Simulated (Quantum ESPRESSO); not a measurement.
# Tuning the work function of Al(100), part 9 of 10

Which overlayers raise and which lower the work function of Al(100), and does electronegativity predict it?

Quantum ESPRESSO 7.5; plane-wave DFT, PBE, GBRV ultrasoft pseudopotentials.

So far. Step 12 (SCF with pw.x, Au overlayer): Inside the slab this potential holds the local part of the pseudopotentials, which can be repulsive at the nuclei; only its value in the vacuum has a meaning of its own. Step 13 (Projections on atomic orbitals, Au overlayer): The atomic orbitals miss 0.9 % of the occupied states; for empty states the projections can miss much more.

## (14) Relaxing the ions, Pd overlayer

System of this step: Al(100), 5 layers, one monolayer of Pd on hollow sites. The cell holds 6 atoms: 5 Al and 1 Pd. Cell: a = 2.864 Å, b = 2.864 Å, c = 27.100 Å, α = 90.0°, β = 90.0°, γ = 90.0°. It derives from Al. Vacuum lies along c.

Pd.relax.in

```
&control
  prefix = 'Pd.relax'
  outdir = './out'
  pseudo_dir = './pseudo'
  nstep = 40
  forc_conv_thr = 0.001
  calculation = 'relax'
/
&system
  ibrav = 0
  nat = 6
  ntyp = 2
  ecutwfc = 40
  ecutrho = 200
  occupations = 'smearing'
  smearing = 'mv'
  degauss = 0.02
/
&electrons
  conv_thr = 1e-07
  mixing_beta = 0.4
  electron_maxstep = 120
  mixing_mode = 'local-TF'
/
&ions
/
ATOMIC_SPECIES
  Al  26.9815  al_pbe_v1.uspp.F.UPF
  Pd  106.4200  pd_pbe_v1.4.uspp.F.UPF
CELL_PARAMETERS angstrom
  2.86378246380552 0.00000000000000 0.00000000000000
  0.00000000000000 2.86378246380552 0.00000000000000
  0.00000000000000 0.00000000000000 27.10000000000000
ATOMIC_POSITIONS crystal
  Al  0.000000000000 0.000000000000 0.306273062731 0 0 0
  Al  0.500000000000 0.500000000000 0.380996309963 0 0 0
  Al  0.000000000000 0.000000000000 0.455719557196 0 0 0
  Al  0.500000000000 0.500000000000 0.530442804428
  Al  0.000000000000 0.000000000000 0.605166051661
  Pd  0.500000000000 0.500000000000 0.665341661466
K_POINTS automatic
  8 8 1 0 0 0
```

Launch:

```sh
> OMP_NUM_THREADS=1 mpirun -n 4 pw.x -nk 4 -in Pd.relax.in > Pd.relax.out
```

Output:

```text
[banner, memory and clock lines left out]
Program PWSCF v.7.5 starts
[...]
Message from routine setup:
[...]
number of electrons       =        31.00
     number of Kohn-Sham states=           20
     kinetic-energy cutoff     =      40.0000  Ry
     charge density cutoff     =     200.0000  Ry
[...]
number of k points=    15  Marzari-Vanderbilt smearing, width (Ry)=  0.0200
[...]
Dense  grid:    71623 G-vectors     FFT dimensions: (  25,  25, 240)
[...]
negative rho (up, down):  7.286E-02 0.000E+00
     Starting wfcs are   32 randomized atomic wfcs
[...]
negative rho (up, down):  1.137E-01 0.000E+00
[...]
estimated scf accuracy    <     105.93238775 Ry
[...]
negative rho (up, down):  1.707E-01 0.000E+00
[...]
estimated scf accuracy    <      48.02151917 Ry
[...]
negative rho (up, down):  1.490E-01 0.000E+00
[...]
estimated scf accuracy    <       0.28155521 Ry
[...]
negative rho (up, down):  1.215E-01 0.000E+00
[...]
estimated scf accuracy    <       0.13282123 Ry
[...]
negative rho (up, down):  1.103E-01 0.000E+00
[...]
estimated scf accuracy    <       0.09661623 Ry
[...]
negative rho (up, down):  8.942E-02 0.000E+00
[...]
estimated scf accuracy    <       0.03476420 Ry
[...]
negative rho (up, down):  8.129E-02 0.000E+00
[...]
estimated scf accuracy    <       0.01222830 Ry
[...]
negative rho (up, down):  7.438E-02 0.000E+00
[...]
estimated scf accuracy    <       0.00948534 Ry
[...]
negative rho (up, down):  7.421E-02 0.000E+00
[...]
estimated scf accuracy    <       0.00195097 Ry
[...]
negative rho (up, down):  7.471E-02 0.000E+00
[...]
estimated scf accuracy    <       0.00141435 Ry
[...]
negative rho (up, down):  8.157E-02 0.000E+00
[...]
estimated scf accuracy    <       0.00119996 Ry
[...]
negative rho (up, down):  8.075E-02 0.000E+00
[...]
estimated scf accuracy    <       0.00073263 Ry
[...]
negative rho (up, down):  7.644E-02 0.000E+00
[...]
estimated scf accuracy    <       0.00016196 Ry
[...]
negative rho (up, down):  7.566E-02 0.000E+00
[...]
estimated scf accuracy    <       0.00003111 Ry
[...]
negative rho (up, down):  7.482E-02 0.000E+00
[...]
estimated scf accuracy    <       0.00001147 Ry
[...]
negative rho (up, down):  7.456E-02 0.000E+00
[...]
estimated scf accuracy    <       0.00000596 Ry
[...]
negative rho (up, down):  7.448E-02 0.000E+00
[...]
estimated scf accuracy    <       0.00000142 Ry
[...]
negative rho (up, down):  7.440E-02 0.000E+00
[...]
estimated scf accuracy    <       0.00000049 Ry
[...]
negative rho (up, down):  7.438E-02 0.000E+00
[...]
the Fermi energy is     1.7464 ev
!    total energy              =    -232.24553752 Ry
     estimated scf accuracy    <       0.00000008 Ry
     smearing contrib. (-TS)   =       0.00035737 Ry
     internal energy E=F+TS    =    -232.24589489 Ry
[...]
one-electron contribution =   -1345.63934964 Ry
     hartree contribution      =     680.70829971 Ry
     xc contribution           =     -52.72941552 Ry
     ewald contribution        =     485.41457055 Ry
     convergence has been achieved in  19 iterations
     negative rho (up, down):  7.438E-02 0.000E+00
[...]
Total force =     0.034463     Total SCF correction =     0.000533
[...]
negative rho (up, down):  7.319E-02 0.000E+00
[...]
negative rho (up, down):  7.314E-02 0.000E+00
[...]
estimated scf accuracy    <       0.00106812 Ry
[...]
negative rho (up, down):  7.314E-02 0.000E+00
[...]
estimated scf accuracy    <       0.00040480 Ry
[...]
negative rho (up, down):  7.316E-02 0.000E+00
[...]
estimated scf accuracy    <       0.00002384 Ry
[...]
negative rho (up, down):  7.316E-02 0.000E+00
[...]
estimated scf accuracy    <       0.00000826 Ry
[...]
negative rho (up, down):  7.315E-02 0.000E+00
[...]
estimated scf accuracy    <       0.00000161 Ry
[...]
negative rho (up, down):  7.319E-02 0.000E+00
[...]
estimated scf accuracy    <       0.00000060 Ry
[...]
negative rho (up, down):  7.321E-02 0.000E+00
[...]
estimated scf accuracy    <       0.00000083 Ry
[...]
negative rho (up, down):  7.326E-02 0.000E+00
[...]
the Fermi energy is     1.7516 ev
!    total energy              =    -232.24658654 Ry
     estimated scf accuracy    <       0.00000008 Ry
     smearing contrib. (-TS)   =       0.00019721 Ry
     internal energy E=F+TS    =    -232.24678376 Ry
[...]
one-electron contribution =   -1348.49213215 Ry
     hartree contribution      =     682.11597256 Ry
     xc contribution           =     -52.73583008 Ry
     ewald contribution        =     486.86520591 Ry
     convergence has been achieved in   8 iterations
     negative rho (up, down):  7.326E-02 0.000E+00
[...]
Total force =     0.026352     Total SCF correction =     0.000877
[...]
negative rho (up, down):  7.347E-02 0.000E+00
[...]
negative rho (up, down):  7.341E-02 0.000E+00
[...]
estimated scf accuracy    <       0.00162425 Ry
[...]
negative rho (up, down):  7.341E-02 0.000E+00
[...]
estimated scf accuracy    <       0.00061109 Ry
[...]
negative rho (up, down):  7.344E-02 0.000E+00
[...]
estimated scf accuracy    <       0.00003685 Ry
[...]
negative rho (up, down):  7.344E-02 0.000E+00
[...]
estimated scf accuracy    <       0.00000884 Ry
[...]
negative rho (up, down):  7.343E-02 0.000E+00
[...]
estimated scf accuracy    <       0.00000166 Ry
[...]
negative rho (up, down):  7.346E-02 0.000E+00
[...]
estimated scf accuracy    <       0.00000067 Ry
[...]
negative rho (up, down):  7.349E-02 0.000E+00
[...]
estimated scf accuracy    <       0.00000060 Ry
[...]
negative rho (up, down):  7.351E-02 0.000E+00
[...]
estimated scf accuracy    <       0.00000016 Ry
[...]
negative rho (up, down):  7.352E-02 0.000E+00
[...]
estimated scf accuracy    <       0.00000003 Ry
[...]
negative rho (up, down):  7.353E-02 0.000E+00
[...]
the Fermi energy is     1.7605 ev
!    total energy              =    -232.24741880 Ry
     estimated scf accuracy    <          9.2E-09 Ry
     smearing contrib. (-TS)   =       0.00001297 Ry
     internal energy E=F+TS    =    -232.24743177 Ry
[...]
one-electron contribution =   -1351.71064043 Ry
     hartree contribution      =     683.69572931 Ry
     xc contribution           =     -52.74286845 Ry
     ewald contribution        =     488.51034780 Ry
[...]
negative rho (up, down):  7.553E-02 0.000E+00
[...]
estimated scf accuracy    <       0.00000192 Ry
[...]
negative rho (up, down):  7.558E-02 0.000E+00
[...]
estimated scf accuracy    <       0.00000131 Ry
[...]
negative rho (up, down):  7.562E-02 0.000E+00
[...]
estimated scf accuracy    <       0.00000021 Ry
[...]
negative rho (up, down):  7.564E-02 0.000E+00
[...]
estimated scf accuracy    <       0.00000013 Ry
[...]
negative rho (up, down):  7.566E-02 0.000E+00
[...]
estimated scf accuracy    <       0.00000004 Ry
[...]
negative rho (up, down):  7.566E-02 0.000E+00
[...]
the Fermi energy is     1.7696 ev
!    total energy              =    -232.24799493 Ry
     estimated scf accuracy    <          5.4E-09 Ry
     smearing contrib. (-TS)   =      -0.00023247 Ry
     internal energy E=F+TS    =    -232.24776246 Ry
[...]
one-electron contribution =   -1356.71384589 Ry
     hartree contribution      =     686.15341034 Ry
     xc contribution           =     -52.75409231 Ry
     ewald contribution        =     491.06676540 Ry
     convergence has been achieved in  11 iterations
     negative rho (up, down):  7.566E-02 0.000E+00
[...]
Total force =     0.003690     Total SCF correction =     0.000434
[...]
negative rho (up, down):  7.662E-02 0.000E+00
[...]
negative rho (up, down):  7.661E-02 0.000E+00
[...]
estimated scf accuracy    <       0.00010513 Ry
[...]
negative rho (up, down):  7.660E-02 0.000E+00
[...]
estimated scf accuracy    <       0.00004335 Ry
[...]
negative rho (up, down):  7.661E-02 0.000E+00
[...]
estimated scf accuracy    <       0.00000223 Ry
[...]
negative rho (up, down):  7.661E-02 0.000E+00
[...]
estimated scf accuracy    <       0.00000125 Ry
[...]
negative rho (up, down):  7.661E-02 0.000E+00
[...]
estimated scf accuracy    <       0.00000027 Ry
[...]
negative rho (up, down):  7.663E-02 0.000E+00
[...]
estimated scf accuracy    <       0.00000006 Ry
[...]
negative rho (up, down):  7.664E-02 0.000E+00
[...]
estimated scf accuracy    <       0.00000012 Ry
[...]
negative rho (up, down):  7.665E-02 0.000E+00
[...]
estimated scf accuracy    <          8.4E-09 Ry
[...]
negative rho (up, down):  7.665E-02 0.000E+00
[...]
estimated scf accuracy    <          7.2E-09 Ry
[...]
negative rho (up, down):  7.665E-02 0.000E+00
[...]
the Fermi energy is     1.7707 ev
!    total energy              =    -232.24801643 Ry
     estimated scf accuracy    <          1.7E-09 Ry
     smearing contrib. (-TS)   =      -0.00025449 Ry
     internal energy E=F+TS    =    -232.24776193 Ry
[...]
one-electron contribution =   -1357.71684836 Ry
     hartree contribution      =     686.64653288 Ry
     xc contribution           =     -52.75622601 Ry
     ewald contribution        =     491.57877956 Ry
     convergence has been achieved in  10 iterations
     negative rho (up, down):  7.665E-02 0.000E+00
[...]
Total force =     0.002687     Total SCF correction =     0.000296
[...]
negative rho (up, down):  7.694E-02 0.000E+00
[...]
negative rho (up, down):  7.693E-02 0.000E+00
[...]
estimated scf accuracy    <       0.00001596 Ry
[...]
negative rho (up, down):  7.693E-02 0.000E+00
[...]
estimated scf accuracy    <       0.00000655 Ry
[...]
negative rho (up, down):  7.693E-02 0.000E+00
[...]
estimated scf accuracy    <       0.00000027 Ry
[...]
negative rho (up, down):  7.693E-02 0.000E+00
[...]
estimated scf accuracy    <       0.00000016 Ry
[...]
negative rho (up, down):  7.693E-02 0.000E+00
[...]
estimated scf accuracy    <       0.00000005 Ry
[...]
negative rho (up, down):  7.694E-02 0.000E+00
[...]
estimated scf accuracy    <       0.00000001 Ry
[...]
negative rho (up, down):  7.694E-02 0.000E+00
[...]
estimated scf accuracy    <       0.00000002 Ry
[...]
negative rho (up, down):  7.695E-02 0.000E+00
[...]
estimated scf accuracy    <          1.4E-09 Ry
[...]
negative rho (up, down):  7.695E-02 0.000E+00
[...]
the Fermi energy is     1.7706 ev
!    total energy              =    -232.24802561 Ry
     estimated scf accuracy    <          3.5E-10 Ry
     smearing contrib. (-TS)   =      -0.00024318 Ry
     internal energy E=F+TS    =    -232.24778243 Ry
[...]
one-electron contribution =   -1358.10513387 Ry
     hartree contribution      =     686.83894850 Ry
     xc contribution           =     -52.75691104 Ry
     ewald contribution        =     491.77531398 Ry
     convergence has been achieved in   9 iterations
     negative rho (up, down):  7.695E-02 0.000E+00
[...]
Total force =     0.002361     Total SCF correction =     0.000093
[...]
negative rho (up, down):  7.708E-02 0.000E+00
[...]
negative rho (up, down):  7.708E-02 0.000E+00
[...]
estimated scf accuracy    <       0.00000463 Ry
[...]
negative rho (up, down):  7.707E-02 0.000E+00
[...]
estimated scf accuracy    <       0.00000195 Ry
[...]
negative rho (up, down):  7.707E-02 0.000E+00
[...]
estimated scf accuracy    <       0.00000007 Ry
[...]
negative rho (up, down):  7.707E-02 0.000E+00
[...]
estimated scf accuracy    <       0.00000004 Ry
[...]
negative rho (up, down):  7.707E-02 0.000E+00
[...]
estimated scf accuracy    <       0.00000002 Ry
[...]
negative rho (up, down):  7.708E-02 0.000E+00
[...]
estimated scf accuracy    <          6.5E-09 Ry
[...]
negative rho (up, down):  7.708E-02 0.000E+00
[...]
estimated scf accuracy    <          4.4E-09 Ry
[...]
negative rho (up, down):  7.708E-02 0.000E+00
[...]
estimated scf accuracy    <          1.0E-09 Ry
[...]
negative rho (up, down):  7.708E-02 0.000E+00
[...]
the Fermi energy is     1.7703 ev
!    total energy              =    -232.24803400 Ry
     estimated scf accuracy    <          6.7E-10 Ry
     smearing contrib. (-TS)   =      -0.00022311 Ry
     internal energy E=F+TS    =    -232.24781089 Ry
[...]
one-electron contribution =   -1358.33467232 Ry
     hartree contribution      =     686.95339052 Ry
     xc contribution           =     -52.75717525 Ry
     ewald contribution        =     491.89064616 Ry
     convergence has been achieved in   9 iterations
     negative rho (up, down):  7.708E-02 0.000E+00
[...]
Total force =     0.001889     Total SCF correction =     0.000119
[...]
negative rho (up, down):  7.714E-02 0.000E+00
[...]
negative rho (up, down):  7.714E-02 0.000E+00
[...]
estimated scf accuracy    <       0.00000347 Ry
[...]
negative rho (up, down):  7.713E-02 0.000E+00
[...]
estimated scf accuracy    <       0.00000161 Ry
[...]
negative rho (up, down):  7.713E-02 0.000E+00
[...]
estimated scf accuracy    <       0.00000009 Ry
[...]
negative rho (up, down):  7.713E-02 0.000E+00
[...]
estimated scf accuracy    <       0.00000002 Ry
[...]
negative rho (up, down):  7.713E-02 0.000E+00
[...]
estimated scf accuracy    <          5.3E-09 Ry
[...]
negative rho (up, down):  7.714E-02 0.000E+00
[...]
estimated scf accuracy    <          3.2E-09 Ry
[...]
negative rho (up, down):  7.714E-02 0.000E+00
[...]
estimated scf accuracy    <          1.0E-09 Ry
[...]
negative rho (up, down):  7.714E-02 0.000E+00
[...]
the Fermi energy is     1.7695 ev
!    total energy              =    -232.24804275 Ry
     estimated scf accuracy    <          5.6E-10 Ry
     smearing contrib. (-TS)   =      -0.00018815 Ry
     internal energy E=F+TS    =    -232.24785460 Ry
[...]
one-electron contribution =   -1358.52976562 Ry
     hartree contribution      =     687.05162334 Ry
     xc contribution           =     -52.75729304 Ry
     ewald contribution        =     491.98758073 Ry
     convergence has been achieved in   8 iterations
     negative rho (up, down):  7.714E-02 0.000E+00
[...]
Total force =     0.001042     Total SCF correction =     0.000104
[...]
```

Elapsed: 2 min, on 4 MPI ranks of Arm Neoverse V1, shared host; peak memory 0.61 GiB.

Step by step:

| step | energy less that of the first step (eV) | largest force (eV/Å) |
| --- | --- | --- |
| 1 | 0.0000 | 0.6744 |
| 2 | -0.0143 | 0.5113 |
| 3 | -0.0256 | 0.3266 |
| 4 | -0.0334 | 0.0698 |
| 5 | -0.0337 | 0.0681 |
| 6 | -0.0339 | 0.0572 |
| 7 | -0.0340 | 0.0432 |
| 8 | -0.0341 | 0.0213 |

The atoms that moved most (Å):

| atom | dx | dy | dz | length |
| --- | --- | --- | --- | --- |
| Al5 | 0.000 | 0.000 | 0.057 | 0.057 |
| Pd6 | 0.000 | 0.000 | -0.052 | 0.052 |
| Al4 | 0.000 | 0.000 | 0.010 | 0.010 |

The relaxation lowers the energy by 6 meV an atom. On the free atoms the largest force ends at 0.021 eV/Å.

Numbers from this step:

```
free energy  : -3159.8956 eV
Fermi energy : 1.770 eV
```

(Part 9 of 10 ends here.)

[Logs are printed without paths, hosts, clocks, repeated set-up lines and the standing remarks that a program may print on its own settings, such as how far it seeks lower states.]

[Hosts, paths, dates, database ids (printed as entryN), source tags and the programs' standing remarks are cut or masked in the printed files.]

[Maps of the electrostatic potential energy from the unnamed code leave out the sawtooth potential of an applied field or a dipole correction, so their vacuum need not be flat; planar profiles and work functions include it.]
